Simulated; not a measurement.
Computed results, one entry a study.

```xyz
6
Lattice="3.549 0.000 0.000 -1.775 3.074 0.000 0.000 0.000 27.700" Properties=species:S:1:pos:R:3 subject="Simulated STM of 2H-TaSeTe, 2 layers, AA" method="plane-wave DFT, PBE-D4, built-in PAW; Tersoff-Hamann images (and 3 further levels or steps)" program="unnamed code" settings_of_one_run="cutoff 420 eV, 18×18×1 k-mesh, smearing width 0.05 eV, surface 2H-TaSeTe, 2 layers, AA, biases (-0.8, -2, -3, 0.8, 2, 3) V, heights (2.5, 4) Å" cost="6 runs, 6 min in all on 4 threads of Arm Neoverse V2, shared host (the runs of this entry)" notes="In doubt: warnings of the run leave room for a lower electronic state (in some of the runs), so energies may not be the lowest and differences between runs may mislead. The program’s warnings: xc potential rough in thin density. The first relaxation ran with spin and lost its moment, and the later runs have none; other magnetic states were not tried. Spin-orbit coupling is left out, which matters for the bands of elements this heavy. The program flags that a lower electronic or magnetic state may exist in some of these runs, so differences between them are in doubt." work_function="5.14 eV" filled_states_sample_bias_minus_0p8_v_setpoint_the_mean_density_at_2p5_a="corrugation 1.0 Å, highest over Se" filled_states_sample_bias_minus_0p8_v_setpoint_the_mean_density_at_4_a="corrugation 0.43 Å, highest over Se" filled_states_sample_bias_minus_2_v_setpoint_the_mean_density_at_2p5_a="corrugation 1.1 Å, highest over Se" filled_states_sample_bias_minus_2_v_setpoint_the_mean_density_at_4_a="corrugation 0.38 Å, highest over Se" filled_states_sample_bias_minus_3_v_setpoint_the_mean_density_at_2p5_a="corrugation 0.70 Å, highest over Se" filled_states_sample_bias_minus_3_v_setpoint_the_mean_density_at_4_a="corrugation 0.29 Å, highest over Se" empty_states_sample_bias_plus_0p8_v_setpoint_the_mean_density_at_2p5_a="corrugation 0.71 Å, highest over Se" empty_states_sample_bias_plus_0p8_v_setpoint_the_mean_density_at_4_a="corrugation 0.13 Å, highest over Se" empty_states_sample_bias_plus_2_v_setpoint_the_mean_density_at_2p5_a="corrugation 0.66 Å, highest over Se" empty_states_sample_bias_plus_2_v_setpoint_the_mean_density_at_4_a="corrugation 0.12 Å, highest over Se" empty_states_sample_bias_plus_3_v_setpoint_the_mean_density_at_2p5_a="corrugation 0.30 Å, highest over Se" empty_states_sample_bias_plus_3_v_setpoint_the_mean_density_at_4_a="corrugation 0.038 Å, highest over Se"
Te    0.000    2.049    8.500
Ta    0.000    0.000   10.414
Se    0.000    2.049   12.003
Te    0.000    2.049   15.693
Ta    0.000    0.000   17.599
Se    0.000    2.049   19.200
```

[Logs are printed without paths, hosts, clocks, repeated set-up lines and the standing remarks that a program may print on its own settings, such as how far it seeks lower states.]

[Hosts, paths, dates, database ids (printed as entryN), source tags and the programs' standing remarks are cut or masked in the printed files.]
